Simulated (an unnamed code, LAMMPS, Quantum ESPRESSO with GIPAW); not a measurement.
# Separating shift and quadrupolar coupling in 17O MQMAS of a model phosphosilicate glass

The model is a phosphosilicate glass of 28 atoms, P2Si3Na8O15, relaxed by DFT; shifts by GIPAW (PBE, against liquid water), field gradients by PAW. The triple-quantum MAS spectrum is simulated at 20 T (115.5 MHz, spin 5/2), sheared, with both axes in ppm so that δ_F1 = δ_iso − (10/17) δ_QIS and the centre of gravity δ_F2 = δ_iso + δ_QIS.

```
ridge  atoms  δ_F1 (ppm)  δ_F2 (ppm)
    1      1      107.77       63.01
    2      1      105.71       62.80
    3      1      103.78       86.29
    4      1      102.94       63.62
    5      1       99.53       74.98
    6      1       88.45       64.37
    7      1       86.51       62.73
    8      1       83.90       62.45
    9      1       71.07       50.88
   10      1       61.99       33.29
   11      1       56.95       48.41
   12      1       51.76       45.65
   13      1       41.65       36.03
   14      1       38.32       31.73
   15      1       38.13       32.10
```

Q: What are the isotropic shift and the quadrupolar product behind each ridge?

δ_iso = (17 δ_F1 + 10 δ_F2) / 27 and δ_QIS = (17/27)(δ_F2 − δ_F1) = −6000 (P_Q/ν0)² ppm, with P_Q = |C_Q| (1 + η²/3)^½.

```
ridge  δ_iso (ppm)  P_Q (MHz)  surroundings in the model  mean bond (Å)  bridge angle (°)
    1         91.2       7.91            bridging P-O-Si          1.653               146
    2         89.8       7.75            bridging P-O-Si          1.654               145
    3         97.3       4.95           non-bridging P-O          1.519                 -
    4         88.4       7.42            bridging P-O-Si          1.657               131
    5         90.4       5.86           non-bridging P-O          1.512                 -
    6         79.5       5.81           non-bridging P-O          1.543                 -
    7         77.7       5.77           non-bridging P-O          1.515                 -
    8         76.0       5.48           non-bridging P-O          1.539                 -
    9         63.6       5.32           bridging Si-O-Si          1.702               126
   10         51.4       6.34           bridging Si-O-Si          1.671               152
   11         53.8       3.46          non-bridging Si-O          1.610                 -
   12         49.5       2.92          non-bridging Si-O          1.626                 -
   13         39.6       2.80          non-bridging Si-O          1.600                 -
   14         35.9       3.04          non-bridging Si-O          1.607                 -
   15         35.9       2.91          non-bridging Si-O          1.641                 -
```

The last columns come from the model and can't be read from the spectrum alone. By surroundings the 17O shifts are bridging P-O-Si: 88.4 to 91.2; non-bridging P-O: 76.0 to 97.3; bridging Si-O-Si: 51.4 to 63.6; non-bridging Si-O: 35.9 to 53.8 ppm. A cell this small, quenched at 50 K/ps, samples local units but gives no reliable shares of them. In tests on four oxide crystals this set-up gave field gradients 4 to 9 % above those of a second PAW code at oxygen, and 6 % below at Al in corundum. The k mesh (2×2×2, shifted) is coarse and was not converged for this cell. The reference line of 17O has a scatter of 5.0 ppm.

Measured cost of this study's runs, whether or not they are used above (PBE, Na8Si3P2O15, 28 atoms, k-mesh 2×2×2), on shared hosts:

| program | run | cutoff | hardware | wall time |
| --- | --- | --- | --- | --- |
| unnamed code | SCF and fields at the nuclei | 420 eV | 4 threads of Arm Neoverse V1 | 12 s |

Each time is that of one step. Some steps read the files of earlier runs, which need not all be listed here.

[Logs are printed without paths, hosts, clocks, repeated set-up lines and the standing remarks that a program may print on its own settings, such as how far it seeks lower states.]

[Hosts, paths, dates, database ids (printed as entryN), source tags and the programs' standing remarks are cut or masked in the printed files.]

[Where a shifted k mesh is named, it is that of the shielding runs; field gradients and relaxations by the unnamed code can have run on the unshifted mesh.]

[This study's Quantum ESPRESSO runs used a patched development version (8.0dev).]
